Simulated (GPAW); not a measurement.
## Local fields in the sheet polarisability of InAs (honeycomb monolayer)

Aim: the sheet polarisability of InAs (honeycomb monolayer), with and without local fields.

Program: GPAW 26.7.0. Level of theory: PBE and many-body steps on it, plane waves. Results are calculated unless marked as measured.

### 1. Set-up

The cell holds 2 atoms: 1 In and 1 As. Its edges and angles: a = 4.350 Å, b = 4.350 Å, c = 11.400 Å, α = 90.0°, β = 90.0°, γ = 120.0°. Vacuum lies along c.

As a file:

```xyz
2
Lattice="4.3500 0.0000 0.0000 -2.1750 3.7672 0.0000 0.0000 0.0000 11.4000" Properties=species:S:1:pos:R:3
In    0.0000    2.5115    5.3652
As    2.1750    1.2557    6.0350
```

The structure was relaxed with PBE. The runs that relaxed it are not among those shown.

### 2. Empty states on the mesh, 12×12×1 mesh, 248 bands

This step: GPAW 26.7.0; DFT, PBE, plane waves, PAW.

The sums over transitions need many empty states on a uniform mesh; this step solves for them.

File run.py:

```python
import json
import numpy as np
from gpaw.mpi import world
from gpaw import GPAW

calc = GPAW('gs.gpw').fixed_density(kpts={'size': (12, 12, 1), 'gamma': True},
    nbands=289,
    convergence={'bands': 248},
    txt='nscf.txt')
calc.write('full.gpw', mode='all')
res = {}
kpts = calc.get_ibz_k_points()
res['kpts'] = kpts
res['eigenvalues'] = [calc.get_eigenvalues(kpt=k) for k in range(len(kpts))]
res['n_electrons'] = calc.get_number_of_electrons()

if world.rank == 0:
    with open('result.json', 'w') as f:
        json.dump(res, f, default=lambda x: x.tolist())
```

Run with:

```
> mpirun -n 4 gpaw python run.py
```

Numbers of over 12 decimals in the logs are rounded to 6 here.

What it wrote:

```text
Diagonalizing LCAO Hamiltonian
Converting LCAO to pw mode
convergence criteria:
- Maximum integral of absolute [eigenst]ate change: 4e-08 eV^2 / valence electron
maximum number of iterations: 100

SCF iterations
|iter     |     time |      energy | eigst |  dens |
|iter:   1|  |             | +4.59 |       |
|iter:   2|  |             | +3.41 |       |
|iter:   3|  |             | +2.30 |       |
[...]
|iter:  16|  |             | -7.07 |       |
|iter:  17|  |             | -7.38 |       |
|iter:  18|  |             | -7.59c|       |
SCF steps: 18
  __  _  _
 | _ |_)|_||  |
 |__||  | ||/\| - 26.7.0

Input parameters:
  mode=PW(ecut=450.000000),
  convergence={'bands': 248},
  gpts=array([24, 24, 56]),
  kpts=MonkhorstPack(size=(12, 12, 1), gamma=True),
  maxiter=100,
  nbands=289,
  occupations=Occupations(name='fermi-dirac', width=0.001, fixmagmom=False),
  parallel={},
  xc=XC(name='PBE')
# Writing to full.gpw (mode='all')
  [... matrices ...]

timing:  # [seconds]
  Total: 0.124  # ━━━━━━━━━━━━━━━━━━━━━━━━━━━━━━━━━━━━━━━━━━━━━━━━━━━━━━━━━━━
```

It took 4.9 min on 4 MPI ranks of Arm Neoverse V1, shared host; peak memory 1.4 GiB.

Numbers from this step:

| Item | Value |
| --- | --- |
| gap | 0.8197 eV |
| k of the valence top | 0, 0, 0 |
| k of the conduction bottom | 0, 0, 0 |
| least direct gap | 0.8197 eV |
| k points computed | 19 |
| lowest point of the top converged band, above the valence top | 67.2693 eV |

On this mesh the gap is 0.820 eV.

### 3. RPA response

The response function is computed on a frequency grid, with local fields up to the given cutoff.

This step: linear response, RPA, on PBE, plane waves, PAW.

File run.py:

```python
import json
import numpy as np
from gpaw.mpi import world
from gpaw.response.df import DielectricFunction

df = DielectricFunction('full.gpw',
    ecut=50,
    nbands=248,
    eta=0.2,
    frequencies={'type': 'nonlinear', 'domega0': 0.05, 'omega2': 10.0},
    intraband=False,
    truncation='2D',
    txt='df.txt')
res = {'optical': {}, 'eels': []}
for d in 'x':
    y0, y = df.get_polarizability(direction=d, xc='RPA', filename=None)
    res['optical'][d] = [y0.real, y0.imag, y.real, y.imag]
res['w'] = df.get_frequencies()
for q_c in [[0.0833333333, 0, 0], [0.25, 0, 0], [0.5, 0, 0], [0.75, 0, 0], [1.25, 0, 0]]:
    res['eels'].append(df.get_eels_spectrum(q_c=q_c, xc='RPA', filename=None))

if world.rank == 0:
    with open('result.json', 'w') as f:
        json.dump(res, f, default=lambda x: x.tolist())
```

Run with:

```
> mpirun -n 4 gpaw python run.py
```

What it wrote:

```text
Using integrator: PointIntegrator
NonLinearFrequencyDescriptor(from 0.000 to 84.961 eV, 377 points)
Nonperiodic BCs:  [False False  True]
Using integrator: PointIntegrator
NonLinearFrequencyDescriptor(from 0.000 to 84.961 eV, 377 points)
Nonperiodic BCs:  [False False  True]

Calculating chi0 body with:
    Ground state adapter containing:
    Number of spins: 1
    Number of kpoints: 144
    Number of irreducible kpoints: 19
    Number of completely occupied states: 9
    Number of partially occupied states: 9
    Occupied states memory: 4.4296875 M / cpu

    Linear response parametrization:
    q_c: [0.0, 0.0, 0.0]
    Number of frequency points: 377
    Planewave cutoff: 50.0
    Number of bands: 248
    Number of planewaves: 151
    Broadening (eta): 0.2
    comm.size: 4
    kncomm.size: 4
    blockcomm.size: 1

    Memory estimate of potentially large arrays:
        chi0_wGG: 131.164200 M / cpu
Integrating chi0 body.

Symmetries of q_c:
    Direct symmetries (Uq -> q): 6
    Indirect symmetries (TUq -> q): 6
In total 12 allowed symmetries.

  [... matrices ...]
19 groups of equivalent kpoints. 86.805556% reduction.

Integral kind: spectral function

Calculating chi0 optical extensions with:
    Ground state adapter containing:
    Number of spins: 1
    Number of kpoints: 144
    Number of irreducible kpoints: 19
    Number of completely occupied states: 9
    Number of partially occupied states: 9
    Occupied states memory: 4.4296875 M / cpu

    Linear response parametrization:
    Number of frequency points: 377
    Planewave cutoff: 50.0
    Number of bands: 248
    Number of planewaves: 151
    Broadening (eta): 0.2
Integrating chi0 head and wings.

Symmetries of q_c:
    Direct symmetries (Uq -> q): 6
    Indirect symmetries (TUq -> q): 6
In total 12 allowed symmetries.

  [... matrices ...]
19 groups of equivalent kpoints. 86.805556% reduction.

Integral kind: spectral function wings

Calculating chi0 body with:
    Ground state adapter containing:
    Number of spins: 1
    Number of kpoints: 144
    Number of irreducible kpoints: 19
    Number of completely occupied states: 9
    Number of partially occupied states: 9
    Occupied states memory: 4.4296875 M / cpu

    Linear response parametrization:
    q_c: [0.0833333333, 0.0, 0.0]
    Number of frequency points: 377
    Planewave cutoff: 50.0
    Number of bands: 248
    Number of planewaves: 155
    Broadening (eta): 0.2
    comm.size: 4
    kncomm.size: 4
    blockcomm.size: 1

    Memory estimate of potentially large arrays:
        chi0_wGG: 138.205338 M / cpu
Integrating chi0 body.

Symmetries of q_c:
    Direct symmetries (Uq -> q): 2
    Indirect symmetries (TUq -> q): 0
In total 2 allowed symmetries.

  [... matrices ...]
78 groups of equivalent kpoints. 45.833333% reduction.

Integral kind: spectral function

[... 4 further calls ...]
```

It took 2.4 min on 4 MPI ranks; peak memory 2.8 GiB; 9.7 min of CPU time.

Numbers from this step:

* static polarisability of the sheet (Å): 5.877
* the same without local fields: 6.510

The static value is 5.88.

The Im polarisability of the sheet has structure finer than the step of the table below, so its rows give means over 1 eV, whole bins alone (the curve runs from 0 to 39.8 eV). Peaks (eV: height): xx, no local fields 0.8: 4.64, 2.2: 6.05, 3.0: 5.30, 4.0: 4.12; xx, local fields 0.8: 4.42, 2.4: 5.35, 3.0: 4.59.

RPA, broadening 0.2 eV. Im polarisability of the sheet against photon energy; means over each step:

```
photon energy (eV)  xx, no local fields (Å)  xx, local fields (Å)
                 1                     2.99                  2.78
                 2                     5.01                  4.16
                 3                     4.47                  4.09
                 4                     3.64                  3.20
                 5                     2.34                  2.09
                 6                     1.53                  1.47
                 7                    0.804                 0.805
                 8                    0.507                 0.572
                 9                    0.262                 0.293
                10                    0.218                 0.216
                11                    0.176                 0.156
                12                    0.150                 0.143
                13                    0.101                 0.119
                14                   0.0860                0.0966
                15                   0.0820                0.0918
                16                    0.106                 0.109
                17                   0.0863                0.0979
                18                   0.0646                0.0812
                19                   0.0647                0.0721
                20                   0.0660                0.0712
                21                   0.0579                0.0673
                22                   0.0391                0.0523
                23                   0.0389                0.0528
                24                   0.0393                0.0497
                25                   0.0411                0.0474
                26                   0.0440                0.0477
                27                   0.0413                0.0484
                28                   0.0334                0.0424
                29                   0.0319                0.0395
                30                   0.0296                0.0324
                31                   0.0280                0.0282
                32                   0.0267                0.0251
                33                   0.0271                0.0234
                34                   0.0274                0.0230
                35                   0.0283                0.0228
                36                   0.0282                0.0228
                37                   0.0271                0.0221
                38                   0.0251                0.0221
                39                   0.0219                0.0186
```

### 4. RPA response, local-field cutoff (12×12×1 mesh, 248 bands, screening to 5 eV, broadening 0.2 eV)

run.py, as its differences from that of step 3:

```diff
@@ -6,3 +6,3 @@
 df = DielectricFunction('full.gpw',
-    ecut=50,
+    ecut=5,
     nbands=248,
@@ -18,3 +18,3 @@
 res['w'] = df.get_frequencies()
-for q_c in [[0.0833333333, 0, 0], [0.25, 0, 0], [0.5, 0, 0], [0.75, 0, 0], [1.25, 0, 0]]:
+for q_c in [[0.5, 0, 0]]:
     res['eels'].append(df.get_eels_spectrum(q_c=q_c, xc='RPA', filename=None))
```

Run with:

```
> mpirun -n 4 gpaw python run.py
```

What it wrote:

```text
Using integrator: PointIntegrator
NonLinearFrequencyDescriptor(from 0.000 to 84.961 eV, 377 points)
Nonperiodic BCs:  [False False  True]
Using integrator: PointIntegrator
NonLinearFrequencyDescriptor(from 0.000 to 84.961 eV, 377 points)
Nonperiodic BCs:  [False False  True]

Calculating chi0 body with:
    Ground state adapter containing:
    Number of spins: 1
    Number of kpoints: 144
    Number of irreducible kpoints: 19
    Number of completely occupied states: 9
    Number of partially occupied states: 9
    Occupied states memory: 4.4296875 M / cpu

    Linear response parametrization:
    q_c: [0.0, 0.0, 0.0]
    Number of frequency points: 377
    Planewave cutoff: 5.0
    Number of bands: 248
    Number of planewaves: 5
    Broadening (eta): 0.2
    comm.size: 4
    kncomm.size: 4
    blockcomm.size: 1

    Memory estimate of potentially large arrays:
        chi0_wGG: 0.143814 M / cpu
Integrating chi0 body.

Symmetries of q_c:
    Direct symmetries (Uq -> q): 6
    Indirect symmetries (TUq -> q): 6
In total 12 allowed symmetries.

  [... matrices ...]
19 groups of equivalent kpoints. 86.805556% reduction.

Integral kind: spectral function

Calculating chi0 optical extensions with:
    Ground state adapter containing:
    Number of spins: 1
    Number of kpoints: 144
    Number of irreducible kpoints: 19
    Number of completely occupied states: 9
    Number of partially occupied states: 9
    Occupied states memory: 4.4296875 M / cpu

    Linear response parametrization:
    Number of frequency points: 377
    Planewave cutoff: 5.0
    Number of bands: 248
    Number of planewaves: 5
    Broadening (eta): 0.2
Integrating chi0 head and wings.

Symmetries of q_c:
    Direct symmetries (Uq -> q): 6
    Indirect symmetries (TUq -> q): 6
In total 12 allowed symmetries.

  [... matrices ...]
19 groups of equivalent kpoints. 86.805556% reduction.

Integral kind: spectral function wings

Calculating chi0 body with:
    Ground state adapter containing:
    Number of spins: 1
    Number of kpoints: 144
    Number of irreducible kpoints: 19
    Number of completely occupied states: 9
    Number of partially occupied states: 9
    Occupied states memory: 4.4296875 M / cpu

    Linear response parametrization:
    q_c: [0.5, 0.0, 0.0]
    Number of frequency points: 377
    Planewave cutoff: 5.0
    Number of bands: 248
    Number of planewaves: 6
    Broadening (eta): 0.2
    comm.size: 4
    kncomm.size: 4
    blockcomm.size: 1

    Memory estimate of potentially large arrays:
        chi0_wGG: 0.207092 M / cpu
Integrating chi0 body.

Symmetries of q_c:
    Direct symmetries (Uq -> q): 2
    Indirect symmetries (TUq -> q): 2
In total 4 allowed symmetries.

  [... matrices ...]
43 groups of equivalent kpoints. 70.138889% reduction.

Integral kind: spectral function
```

It took 30 s on 4 MPI ranks; peak memory 1.6 GiB.

This step gave:

- static polarisability of the sheet (Å): 6.510
- the same without local fields: 6.510

The static value is 6.51.

The Im polarisability of the sheet has structure finer than the step of the table below, so its rows give means over 2 eV, whole bins alone (the curve runs from 0 to 39.8 eV). Peaks (eV: height): xx, no local fields 0.8: 4.64, 2.2: 6.05, 3.0: 5.30, 4.0: 4.12; xx, local fields 0.8: 4.64, 2.2: 6.05, 3.0: 5.30, 4.0: 4.12.

RPA, broadening 0.2 eV. The Im polarisability of the sheet by photon energy; means over each step:

```
photon energy (eV)  xx, no local fields (Å)  xx, local fields (Å)
                 2                     4.34                  4.34
                 4                     3.60                  3.60
                 6                     1.46                  1.46
                 8                    0.509                 0.509
                10                    0.214                 0.214
                12                    0.145                 0.145
                14                   0.0863                0.0863
                16                   0.0963                0.0963
                18                   0.0699                0.0699
                20                   0.0647                0.0647
                22                   0.0427                0.0427
                24                   0.0392                0.0392
                26                   0.0438                0.0438
                28                   0.0346                0.0346
                30                   0.0295                0.0295
                32                   0.0268                0.0268
                34                   0.0277                0.0277
                36                   0.0280                0.0280
                38                   0.0247                0.0247
```

### 5. RPA response, fewer bands (12×12×1 mesh, 11 bands, screening to 50 eV, broadening 0.2 eV)

run.py, as its differences from that of step 4:

```diff
@@ -6,4 +6,4 @@
 df = DielectricFunction('full.gpw',
-    ecut=5,
-    nbands=248,
+    ecut=50,
+    nbands=11,
     eta=0.2,
@@ -18,3 +18,3 @@
 res['w'] = df.get_frequencies()
-for q_c in [[0.5, 0, 0]]:
+for q_c in []:
     res['eels'].append(df.get_eels_spectrum(q_c=q_c, xc='RPA', filename=None))
```

Run with:

```
> mpirun -n 4 gpaw python run.py
```

What it wrote:

```text
Using integrator: PointIntegrator
NonLinearFrequencyDescriptor(from 0.000 to 19.217 eV, 215 points)
Nonperiodic BCs:  [False False  True]
Using integrator: PointIntegrator
NonLinearFrequencyDescriptor(from 0.000 to 19.217 eV, 215 points)
Nonperiodic BCs:  [False False  True]

Calculating chi0 body with:
    Ground state adapter containing:
    Number of spins: 1
    Number of kpoints: 144
    Number of irreducible kpoints: 19
    Number of completely occupied states: 9
    Number of partially occupied states: 9
    Occupied states memory: 4.4296875 M / cpu

    Linear response parametrization:
    q_c: [0.0, 0.0, 0.0]
    Number of frequency points: 215
    Planewave cutoff: 50.0
    Number of bands: 11
    Number of planewaves: 151
    Broadening (eta): 0.2
    comm.size: 4
    kncomm.size: 4
    blockcomm.size: 1

    Memory estimate of potentially large arrays:
        chi0_wGG: 74.801865 M / cpu
Integrating chi0 body.

Symmetries of q_c:
    Direct symmetries (Uq -> q): 6
    Indirect symmetries (TUq -> q): 6
In total 12 allowed symmetries.

  [... matrices ...]
19 groups of equivalent kpoints. 86.805556% reduction.

Integral kind: spectral function

Calculating chi0 optical extensions with:
    Ground state adapter containing:
    Number of spins: 1
    Number of kpoints: 144
    Number of irreducible kpoints: 19
    Number of completely occupied states: 9
    Number of partially occupied states: 9
    Occupied states memory: 4.4296875 M / cpu

    Linear response parametrization:
    Number of frequency points: 215
    Planewave cutoff: 50.0
    Number of bands: 11
    Number of planewaves: 151
    Broadening (eta): 0.2
Integrating chi0 head and wings.

Symmetries of q_c:
    Direct symmetries (Uq -> q): 6
    Indirect symmetries (TUq -> q): 6
In total 12 allowed symmetries.

  [... matrices ...]
19 groups of equivalent kpoints. 86.805556% reduction.

Integral kind: spectral function wings
```

Wall time 4.8 s (4 MPI ranks); peak memory 1.5 GiB.

Numbers from this step:

* static polarisability of the sheet (Å): 5.567
* the same without local fields: 6.121

[end of part 1 of 2]

[Paths, hosts, dates, memory and timing lines, banners, echoed tables and standing remarks are left out of the program output.]

[Logs are printed without paths, hosts, clocks, repeated set-up lines and the standing remarks that a program may print on its own settings, such as how far it seeks lower states.]

[Runs of the session that timed out or met a known fault of the program may be left out.]

[Hosts, paths, dates, database ids (printed as entryN), source tags and the programs' standing remarks are cut or masked in the printed files.]
